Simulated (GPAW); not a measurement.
## MnSi15 (Si32 Mn2 d5p43): parallel and opposed starts

Wanted: the moments of MnSi15 (Si32 Mn2 d5p43) and the energy of each order that was tried.

Main program and level: GPAW 26.7.0; PBE; plane waves with GPAW's PAW setups, scalar-relativistic.

## 1. Set-up

It takes space group P-42m (No. 111, tetragonal). Conventional cell: a = 5.431 Å, b = 5.431 Å, c = 10.862 Å, α = 90.00°, β = 90.00°, γ = 90.00°. Nearest to Mn lie 4 Si at 2.35 Å. Nearest to Si lie 1 Mn at 2.35 Å and 3 Si at 2.35 Å. Nearest to Si lie 4 Si at 2.35 Å. Si has 4 Si at 2.35 Å nearest. Si has 4 Si at 2.35 Å nearest. substitutional dopants on the host's lattice, its constants typed without a cited source, atoms not relaxed. Farther neighbours are not listed.

The cell is a made-up one and need not be a known phase.

## 2. Start 1: ferro ++

Parallel moments need no larger cell; this start tests for a ferromagnetic state only.

order1.py

```python
import json
import numpy as np
from ase import Atoms
from ase.parallel import paropen, parprint
from gpaw import GPAW

atoms = Atoms(['Mn', 'Si', 'Si', 'Si', 'Si', 'Si', 'Si', 'Si', 'Mn', 'Si', 'Si', 'Si', 'Si', 'Si', 'Si', 'Si', 'Si', 'Si', 'Si', 'Si', 'Si', 'Si', 'Si', 'Si', 'Si', 'Si', 'Si', 'Si', 'Si', 'Si', 'Si', 'Si'],
    cell=[[10.862, 0.0, 0.0],
         [0.0, 10.862, 0.0],
         [0.0, 0.0, 5.431]],
    scaled_positions=[[0.0, 0.0, 0.0],
         [0.125, 0.125, 0.25],
         [0.0, 0.25, 0.5],
         [0.125, 0.375, 0.75],
         [0.25, 0.0, 0.5],
         [0.375, 0.125, 0.75],
         [0.25, 0.25, 0.0],
         [0.375, 0.375, 0.25],
         [0.0, 0.5, 0.0],
         [0.125, 0.625, 0.25],
         [0.0, 0.75, 0.5],
         [0.125, 0.875, 0.75],
         [0.25, 0.5, 0.5],
         [0.375, 0.625, 0.75],
         [0.25, 0.75, 0.0],
         [0.375, 0.875, 0.25],
         [0.5, 0.0, 0.0],
         [0.625, 0.125, 0.25],
         [0.5, 0.25, 0.5],
         [0.625, 0.375, 0.75],
         [0.75, 0.0, 0.5],
         [0.875, 0.125, 0.75],
         [0.75, 0.25, 0.0],
         [0.875, 0.375, 0.25],
         [0.5, 0.5, 0.0],
         [0.625, 0.625, 0.25],
         [0.5, 0.75, 0.5],
         [0.625, 0.875, 0.75],
         [0.75, 0.5, 0.5],
         [0.875, 0.625, 0.75],
         [0.75, 0.75, 0.0],
         [0.875, 0.875, 0.25]],
    pbc=True,
    magmoms=[4.5, 0.0, 0.0, 0.0, 0.0, 0.0, 0.0, 0.0, 4.5, 0.0, 0.0, 0.0, 0.0, 0.0, 0.0, 0.0, 0.0, 0.0, 0.0, 0.0, 0.0, 0.0, 0.0, 0.0, 0.0, 0.0, 0.0, 0.0, 0.0, 0.0, 0.0, 0.0])
atoms.calc = GPAW(mode={'name': 'pw', 'ecut': 450},
    xc='PBE',
    kpts={'size': (3, 3, 5), 'gamma': True},
    occupations={'name': 'fermi-dirac', 'width': 0.05},
    convergence={'density': 1e-05, 'energy': 1e-05},
    maxiter=200,
    mixer={'name': 'pulay', 'beta': 0.05, 'nmaxold': 6, 'weight': 50},
    symmetry={'tolerance': 1e-4},
    txt='order1.txt')
e = atoms.get_potential_energy(force_consistent=True)
res = {'free_energy': e, 'energy_sigma0': atoms.get_potential_energy(), 'fermi_energy': atoms.calc.get_fermi_level()}
res['moments'] = atoms.get_magnetic_moments().tolist()
res['total'] = atoms.get_magnetic_moment()
parprint('site moments (muB):', np.round(res['moments'], 3))
parprint(f"total moment: {res['total']:.3f} muB")
parprint(f'free energy: {e:.6f} eV')
atoms.calc.write('order1.gpw')
with paropen('results.json', 'w') as f:
    json.dump(res, f)
```

Started as:

```bash
$ OMP_NUM_THREADS=1 mpirun -n 4 gpaw python order1.py > order1.log
```

Numbers of over 12 decimals in the logs are rounded to 6 here.

What it wrote:

```text
site moments (muB): [ 2.797e+00 -5.200e-02  1.400e-02 -5.200e-02  7.000e-03 -4.000e-03
  7.000e-03 -4.000e-03  2.797e+00 -5.200e-02  1.400e-02 -5.200e-02
  7.000e-03 -4.000e-03  7.000e-03 -4.000e-03  1.000e-03 -4.000e-03
 -3.000e-03 -4.000e-03  7.000e-03 -5.200e-02  7.000e-03 -5.200e-02
  1.000e-03 -4.000e-03 -3.000e-03 -4.000e-03  7.000e-03 -5.200e-02
  7.000e-03 -5.200e-02]
total moment: 5.769 muB
free energy: -177.041956 eV

--- order1.txt ---
Input parameters:
  mode=PW(ecut=450),
  convergence={'density': 1e-05, 'energy': 1e-05},
  kpts=MonkhorstPack(size=(3, 3, 5), gamma=True),
  maxiter=200,
  mixer=Pulay(name='pulay', nmaxold=6, beta=0.05, weight=50, sigma=0.015, g_ss=None),
  occupations=Occupations(name='fermi-dirac', width=0.05),
  symmetry=Symmetry(tolerance=0.0001),
  xc=XC(name='PBE')

Diagonalizing LCAO Hamiltonian
Converting LCAO to pw mode
        .--------------------------.
       /|                          |
      / |                          |
     /  |  Si           Si         |
    /   |      Si            Si    |
   /  Si|           Si             |
  /    Si        Si  Si        Si  |
 *      .--Si------------Si--------.
 |     / Si Si        Si Si       /
 | Si /      Si Si         Si    /
 |   Mn Si    Si  Si Si    Si   /
 |  /Si            Si          /
 | /     Si            Si     /
 |/                          /
 Mn------------Si-----------*

Atoms  # Å, Bohr magnetons
|    | symbol |        x |        y |        z |    initial magnetic moments |
|----|--------|----------|----------|----------|-----------------------------|
|  0 |     Mn | 0.000000 | 0.000000 | 0.000000 | ( 0.0000,  0.0000,  4.5000) |
|  1 |     Si | 1.357750 | 1.357750 | 1.357750 | ( 0.0000,  0.0000,  0.0000) |
|  2 |     Si | 0.000000 | 2.715500 | 2.715500 | ( 0.0000,  0.0000,  0.0000) |
|  3 |     Si | 1.357750 | 4.073250 | 4.073250 | ( 0.0000,  0.0000,  0.0000) |
|  4 |     Si | 2.715500 | 0.000000 | 2.715500 | ( 0.0000,  0.0000,  0.0000) |
|  5 |     Si | 4.073250 | 1.357750 | 4.073250 | ( 0.0000,  0.0000,  0.0000) |
|  6 |     Si | 2.715500 | 2.715500 | 0.000000 | ( 0.0000,  0.0000,  0.0000) |
|  7 |     Si | 4.073250 | 4.073250 | 1.357750 | ( 0.0000,  0.0000,  0.0000) |
|  8 |     Mn | 0.000000 | 5.431000 | 0.000000 | ( 0.0000,  0.0000,  4.5000) |
|  9 |     Si | 1.357750 | 6.788750 | 1.357750 | ( 0.0000,  0.0000,  0.0000) |
| 10 |     Si | 0.000000 | 8.146500 | 2.715500 | ( 0.0000,  0.0000,  0.0000) |
| 11 |     Si | 1.357750 | 9.504250 | 4.073250 | ( 0.0000,  0.0000,  0.0000) |
| 12 |     Si | 2.715500 | 5.431000 | 2.715500 | ( 0.0000,  0.0000,  0.0000) |
| 13 |     Si | 4.073250 | 6.788750 | 4.073250 | ( 0.0000,  0.0000,  0.0000) |
| 14 |     Si | 2.715500 | 8.146500 | 0.000000 | ( 0.0000,  0.0000,  0.0000) |
| 15 |     Si | 4.073250 | 9.504250 | 1.357750 | ( 0.0000,  0.0000,  0.0000) |
| 16 |     Si | 5.431000 | 0.000000 | 0.000000 | ( 0.0000,  0.0000,  0.0000) |
| 17 |     Si | 6.788750 | 1.357750 | 1.357750 | ( 0.0000,  0.0000,  0.0000) |
[...]
| 22 |     Si | 8.146500 | 2.715500 | 0.000000 | ( 0.0000,  0.0000,  0.0000) |
| 23 |     Si | 9.504250 | 4.073250 | 1.357750 | ( 0.0000,  0.0000,  0.0000) |
| 24 |     Si | 5.431000 | 5.431000 | 0.000000 | ( 0.0000,  0.0000,  0.0000) |
| 25 |     Si | 6.788750 | 6.788750 | 1.357750 | ( 0.0000,  0.0000,  0.0000) |
| 26 |     Si | 5.431000 | 8.146500 | 2.715500 | ( 0.0000,  0.0000,  0.0000) |
| 27 |     Si | 6.788750 | 9.504250 | 4.073250 | ( 0.0000,  0.0000,  0.0000) |
| 28 |     Si | 8.146500 | 5.431000 | 2.715500 | ( 0.0000,  0.0000,  0.0000) |
| 29 |     Si | 9.504250 | 6.788750 | 4.073250 | ( 0.0000,  0.0000,  0.0000) |
| 30 |     Si | 8.146500 | 8.146500 | 0.000000 | ( 0.0000,  0.0000,  0.0000) |
| 31 |     Si | 9.504250 | 9.504250 | 1.357750 | ( 0.0000,  0.0000,  0.0000) |

Unit cell  # Å
| periodic |         x |         y |        z |   lengths |    angles |
|----------|-----------|-----------|----------|-----------|-----------|
|      yes | 10.862000 |  0.000000 | 0.000000 | 10.862000 | 90.000000 |
|      yes |  0.000000 | 10.862000 | 0.000000 | 10.862000 | 90.000000 |
|      yes |  0.000000 |  0.000000 | 5.431000 |  5.431000 | 90.000000 |

Number of symmetries: 4

BZ-sampling:
  Number of BZ points: 45
  Number of IBZ points: 12

  Monkhorst-Pack size: [3, 3, 5]
  Monkhorst-Pack shift: [0, 0, 0]

K-points  # in reciprocal-cell coordinates
|     |                                coordinates |     weight |
|-----|--------------------------------------------|------------|
|   0 | (  0.00000000,   0.00000000,   0.00000000) | 0.02222222 |
|   1 | (  0.00000000,   0.00000000,   0.20000000) | 0.04444444 |
|   2 | (  0.00000000,   0.00000000,   0.40000000) | 0.04444444 |
|   3 | (  0.00000000,   0.33333333,   0.00000000) | 0.04444444 |
|   4 | (  0.00000000,   0.33333333,   0.20000000) | 0.08888889 |
|   5 | (  0.00000000,   0.33333333,   0.40000000) | 0.08888889 |
|   6 | (  0.33333333,   0.00000000,   0.00000000) | 0.04444444 |
|   7 | (  0.33333333,   0.00000000,   0.20000000) | 0.08888889 |
|   8 | (  0.33333333,   0.00000000,   0.40000000) | 0.08888889 |
|   9 | (  0.33333333,   0.33333333,   0.00000000) | 0.08888889 |
| ... |                                            |            |
|  11 | (  0.33333333,   0.33333333,   0.40000000) | 0.17777778 |

Plane wave coefficients: 13930
Cutoff: 450.000000 eV

Spin-components: 2 (collinear spins)
Bands:           100
Projectors:      162
Spin-degeneracy: 1
Datatype:        complex128

Parallelization:
  kpt:    4
  domain: 1
  band:   1

Density:
  Valence electrons: 150.0
  Components: 2
  Grid points: [54 54 27]
  Charge: 0.0  # |e|

Potential:
  Grid points: [54 54 27]

species:
  Mn:
    name:    Manganese
    Z:       25.0
    valence: 15
    core:    10
    charge:  0.0  # [|e|]
    compensation charges:
      type: gauss
      rc: 0.38  # [Å]
      lmax: 2
    cutoffs:
      filter: 2.14  # [Å]
      core: 0.86  # [Å]
    projectors
    | kind |    occ | energy [eV] | rcut [Å] |
    |------|--------|-------------|----------|
    |   3s |  2.000 |     -85.859 |    1.275 |
    |   4s |  2.000 |      -5.106 |    1.275 |
    |   3p |  6.000 |     -54.597 |    1.281 |
    |   4p |  0.000 |      -1.371 |    1.281 |
    |   3d |  5.000 |      -6.771 |    1.138 |
    |    d |        |      20.441 |    1.138 |

    Using partial waves for Mn as LCAO basis

  Si:
    name:    Silicon
    Z:       14.0
    valence: 4
    core:    10
    charge:  0.0  # [|e|]
    compensation charges:
      type: gauss
      rc: 0.33  # [Å]
      lmax: 2
    cutoffs:
      filter: 1.86  # [Å]
      core: 2.06  # [Å]
    projectors
    | kind |    occ | energy [eV] | rcut [Å] |
    |------|--------|-------------|----------|
    |   3s |  2.000 |     -10.812 |    1.058 |
    |   3p |  2.000 |      -4.081 |    1.058 |
    |    s |        |      16.399 |    1.058 |
    |    p |        |      23.130 |    1.058 |
    |    d |        |       0.000 |    1.058 |

    Using partial waves for Si as LCAO basis

Reference energy: -299618.503652  # eV

eigensolver:
  PPCG
  Converge bands: occupied
  niter=2

density mixing:
  Pulay-Mixer
  Linear mixing parameters: 0.05
  Old densities: 6
  Fourier metric: weight=50, sigma=0.015

occupation numbers:
  Fermi-Dirac:
    width: 0.0500  # eV

poisson solver:
  ecut: 3600.000000  # eV

xc functional:
  name: PBE with 2 nearest neighbor stencil

convergence criteria:
- Maximum integral of absolute [dens]ity change: 1e-05 electrons / valence electron
- Maximum [total energy] change in last 3 cyles: 1e-05 eV / valence electron
- Maximum integral of absolute [eigenst]ate change: 4e-08 eV^2 / valence electron
maximum number of iterations: 200

SCF iterations
|iter     |      energy | eigst |  dens |  magmom |
|---------|-------------|-------|-------|---------|
|iter:   1|       0s | -177.507882 | +0.30 |       |  +9.0228|
|iter:   2|      19s | -177.431978 | -1.02 | -0.82 |  +8.8597|
|iter:   3|      38s | -177.216035 | -2.11 | -0.85 |  +8.6258|
|iter:   4|      57s | -177.126319 | -1.04 | -0.89 |  +6.3448|
|iter:   5|      77s | -176.883767 | -1.98 | -1.57 |  +6.5187|
|iter:   6|      96s | -176.987688 | -2.78 | -1.60 |  +6.1822|
|iter:   7|     115s | -176.952788 | -3.29 | -1.75 |  +6.2353|
|iter:   8|     134s | -177.012359 | -2.78 | -1.80 |  +5.8308|
|iter:   9|     155s | -177.003143 | -3.63 | -2.11 |  +5.8699|
|iter:  10|     176s | -177.015740 | -3.23 | -2.32 |  +5.8120|
[... 14 iterations left out ...]
|iter:  25|     473s | -177.016813c| -6.85 | -3.89 |  +5.7685|
|iter:  26|     483s | -177.016814c| -7.71c| -4.32 |  +5.7687|
|iter:  27|     494s | -177.016814c| -7.80c| -4.39 |  +5.7689|
|iter:  28|     506s | -177.016813c| -7.57c| -4.56 |  +5.7689|
|iter:  29|     521s | -177.016814c| -8.07c| -4.72 |  +5.7690|
|iter:  30|     531s | -177.016814c| -8.66c| -4.77 |  +5.7690|
|iter:  31|     541s | -177.016814c| -8.44c| -4.80 |  +5.7690|
|iter:  32|     551s | -177.016814c| -8.84c| -4.85 |  +5.7690|
|iter:  33|     562s | -177.016813c| -8.46c| -4.89 |  +5.7690|
|iter:  34|     572s | -177.016813c| -8.79c| -5.06c|  +5.7690|

Converged in 34 steps
Energy contributions relative to reference atoms: (reference = -299618.503652)

Energy contributions:
  Kinetic:         239.703205
  Coulomb:        -210.123067
  Zero:              0.011721
  External:          0.000000
  Xc:             -206.583530
  Entropy:          -0.050285
  Spinorbit:         0.000000
  ----------------------------
  Free energy:    -177.041956
  Extrapolated:   -177.016813

dipole moment: (-96.182260, -95.306839, -95.306893)  # |e|*Ang

Total magnetic moment: (0.000000, 0.000000, 5.768956)

Local magnetic moments
|        x |        y |         z |
|----------|----------|-----------|
| 0.000000 | 0.000000 |  2.797361 |  # Mn   0
| 0.000000 | 0.000000 | -0.051728 |  # Si   1
| 0.000000 | 0.000000 |  0.013791 |  # Si   2
| 0.000000 | 0.000000 | -0.051728 |  # Si   3
| 0.000000 | 0.000000 |  0.007311 |  # Si   4
| 0.000000 | 0.000000 | -0.004333 |  # Si   5
| 0.000000 | 0.000000 |  0.007262 |  # Si   6
| 0.000000 | 0.000000 | -0.004333 |  # Si   7
| 0.000000 | 0.000000 |  2.797361 |  # Mn   8
| 0.000000 | 0.000000 | -0.051728 |  # Si   9
| 0.000000 | 0.000000 |  0.013791 |  # Si  10
| 0.000000 | 0.000000 | -0.051728 |  # Si  11
| 0.000000 | 0.000000 |  0.007311 |  # Si  12
| 0.000000 | 0.000000 | -0.004333 |  # Si  13
| 0.000000 | 0.000000 |  0.007262 |  # Si  14
| 0.000000 | 0.000000 | -0.004333 |  # Si  15
[...]
| 0.000000 | 0.000000 |  0.007262 |  # Si  22
| 0.000000 | 0.000000 | -0.051728 |  # Si  23
| 0.000000 | 0.000000 |  0.001398 |  # Si  24
| 0.000000 | 0.000000 | -0.004333 |  # Si  25
| 0.000000 | 0.000000 | -0.002605 |  # Si  26
| 0.000000 | 0.000000 | -0.004333 |  # Si  27
| 0.000000 | 0.000000 |  0.007311 |  # Si  28
| 0.000000 | 0.000000 | -0.051728 |  # Si  29
| 0.000000 | 0.000000 |  0.007262 |  # Si  30
| 0.000000 | 0.000000 | -0.051728 |  # Si  31

Fermi level: 5.365
Eigenvalues  # (at kpt = [0.000, 0.000, 0.000])
| band index |      eig [eV] | occ [0-1] |      eig [eV] | occ [0-1] |
|------------|---------------|-----------|---------------|-----------|
|          0 |       -75.203 |     1.000 |       -72.121 |     1.000 |
|        ... |               |           |               |           |
|         68 |         3.564 |     1.000 |         4.450 |     1.000 |
|         69 |         3.566 |     1.000 |         4.598 |     1.000 |
|         70 |         3.714 |     1.000 |         4.689 |     1.000 |
|         71 |         3.813 |     1.000 |         4.690 |     1.000 |
|         72 |         3.888 |     1.000 |         5.193 |     0.969 |
|         73 |         4.247 |     1.000 |         5.311 |     0.747 |
|         74 |         4.247 |     1.000 |         5.795 |     0.000 |
|         75 |         4.252 |     1.000 |         6.010 |     0.000 |
|         76 |         4.818 |     1.000 |         6.018 |     0.000 |
|         77 |         5.421 |     0.245 |         6.159 |     0.000 |
|         78 |         5.707 |     0.001 |         6.246 |     0.000 |
|         79 |         5.981 |     0.000 |         6.248 |     0.000 |
|         80 |         6.125 |     0.000 |         6.254 |     0.000 |
|         81 |         6.179 |     0.000 |         6.264 |     0.000 |
|         82 |         6.179 |     0.000 |         6.576 |     0.000 |
|        ... |               |           |               |           |
|         99 |         8.669 |     0.000 |         8.789 |     0.000 |

No gap
No difference between direct/indirect transitions
```

Elapsed: 10 min, on 4 MPI ranks of Arm Neoverse V2, shared host; peak memory 2.2 GiB.

Spin moment in the augmentation sphere by element, in μB:

| element | atoms | mean | spread (r.m.s.) | least | largest |
| --- | --- | --- | --- | --- | --- |
| Mn | 2 | 2.80 | 0.00 | 2.80 | 2.80 |
| Si | 30 | -0.01 | 0.02 | -0.05 | 0.01 |

The atoms farthest from the mean of their element:

| atom | x, y, z (Å) | spin moment in the augmentation sphere (μB) |
| --- | --- | --- |
| Si2 | 1.36, 1.36, 1.36 | -0.05 |
| Si4 | 1.36, 4.07, 4.07 | -0.05 |
| Si12 | 1.36, 9.50, 4.07 | -0.05 |
| Si10 | 1.36, 6.79, 1.36 | -0.05 |
| Si32 | 9.50, 9.50, 1.36 | -0.05 |
| Si30 | 9.50, 6.79, 4.07 | -0.05 |
| Si22 | 9.50, 1.36, 4.07 | -0.05 |
| Si24 | 9.50, 4.07, 1.36 | -0.05 |

Numbers from this step:

```
magnetization : 5.769 μB
final state   : ferromagnetic
```

After 34 cycles the largest moment stands at 2.80 μB.

[end of part 1 of 2]

[Logs and program files are shortened in this print: banners, set-up blocks, solver, clock and traceback lines can be left out without a mark of their own.]

[Logs are printed without paths, hosts, clocks, repeated set-up lines and the standing remarks that a program may print on its own settings, such as how far it seeks lower states.]

[Hosts, paths, dates, database ids (printed as entryN), source tags and the programs' standing remarks are cut or masked in the printed files.]

[Where a cell is said to come from a database of computed structures, the database is the Materials Project.]
